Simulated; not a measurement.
Computed results, one entry a study.

```cif
data_gdcr9
_symmetry_space_group_name_H-M 'P 1'
_symmetry_Int_Tables_number 1
_cell_length_a 4.0729
_cell_length_b 4.0729
_cell_length_c 23.9720
_cell_angle_alpha 90.000
_cell_angle_beta 90.000
_cell_angle_gamma 90.000
_cell_volume 397.67
loop_
_atom_site_label
_atom_site_type_symbol
_atom_site_fract_x
_atom_site_fract_y
_atom_site_fract_z
_atom_site_occupancy
Cr1 Cr 0.00000 0.00000 0.35458 1
Cr2 Cr 0.50000 0.50000 0.35458 1
Cr3 Cr 0.00000 0.50000 0.41465 1
Cr4 Cr 0.50000 0.00000 0.41465 1
Cr5 Cr 0.00000 0.00000 0.47372 1
Cr6 Cr 0.50000 0.50000 0.47774 1
Cr7 Cr 0.00000 0.50000 0.53527 1
Cr8 Cr 0.50000 0.00000 0.53527 1
Cr9 Cr 0.00000 0.00000 0.58825 1
Gd10 Gd 0.50000 0.50000 0.63057 1
_calc_subject 'Simulated STM of Cr(100)-c(2x2)-Gd surface alloy'
_calc_method 'plane-wave DFT, PBE, built-in PAW; Tersoff-Hamann images (and 1 further level or step)'
_calc_program 'unnamed code'
_calc_settings_of_one_run 'cutoff 420 eV, 16×16×1 k-mesh, Fermi-Dirac occupations, smearing width 0.05 eV, collinear spin, surface Cr(100)-c(2x2)-Gd surface alloy, biases (-0.2, -0.7, -1.5, 0.2, 0.7, 1.5) V, heights (3, 4.5) Å, starting moments 2 2 -2 -2 2 2 -2 -2 2 7 μB'
_calc_cost '4 runs, 10 min in all on 4 threads of Intel Xeon Platinum 8488C (Sapphire Rapids), shared host (the runs of this entry)'
_calc_notes 'The run is spin-polarised, with a total moment of 11.70 μB a cell (absolute 24.53). The program’s warnings: moment headroom below auto and xc potential rough in thin density. The in-plane cell was held at the value typed in, not relaxed. Spin-orbit coupling is left out, which matters for the bands of elements this heavy.'
_calc_work_function '2.89 eV'
_calc_filled_states_sample_bias_minus_0p2_v_setpoint_the_mean_density_at_3_a 'corrugation 0.47 Å, highest over Cr'
_calc_filled_states_sample_bias_minus_0p2_v_setpoint_the_mean_density_at_4p5_a 'corrugation 0.16 Å, highest over Cr'
_calc_filled_states_sample_bias_minus_0p7_v_setpoint_the_mean_density_at_3_a 'corrugation 0.40 Å, highest over Cr'
_calc_filled_states_sample_bias_minus_0p7_v_setpoint_the_mean_density_at_4p5_a 'corrugation 0.15 Å, highest over Cr'
_calc_filled_states_sample_bias_minus_1p5_v_setpoint_the_mean_density_at_3_a 'corrugation 0.25 Å, highest over Cr'
_calc_filled_states_sample_bias_minus_1p5_v_setpoint_the_mean_density_at_4p5_a 'corrugation 0.11 Å, highest over Cr'
_calc_empty_states_sample_bias_plus_0p2_v_setpoint_the_mean_density_at_3_a 'corrugation 0.55 Å, highest over Cr'
_calc_empty_states_sample_bias_plus_0p2_v_setpoint_the_mean_density_at_4p5_a 'corrugation 0.21 Å, highest over Cr'
_calc_empty_states_sample_bias_plus_0p7_v_setpoint_the_mean_density_at_3_a 'corrugation 0.38 Å, highest over Cr'
_calc_empty_states_sample_bias_plus_0p7_v_setpoint_the_mean_density_at_4p5_a 'corrugation 0.23 Å, highest over Cr'
_calc_empty_states_sample_bias_plus_1p5_v_setpoint_the_mean_density_at_3_a 'corrugation 0.31 Å, highest over Gd'
_calc_empty_states_sample_bias_plus_1p5_v_setpoint_the_mean_density_at_4p5_a 'corrugation 0.083 Å, highest over Gd'
```

[Logs are printed without paths, hosts, clocks, repeated set-up lines and the standing remarks that a program may print on its own settings, such as how far it seeks lower states.]

[Hosts, paths, dates, database ids (printed as entryN), source tags and the programs' standing remarks are cut or masked in the printed files.]
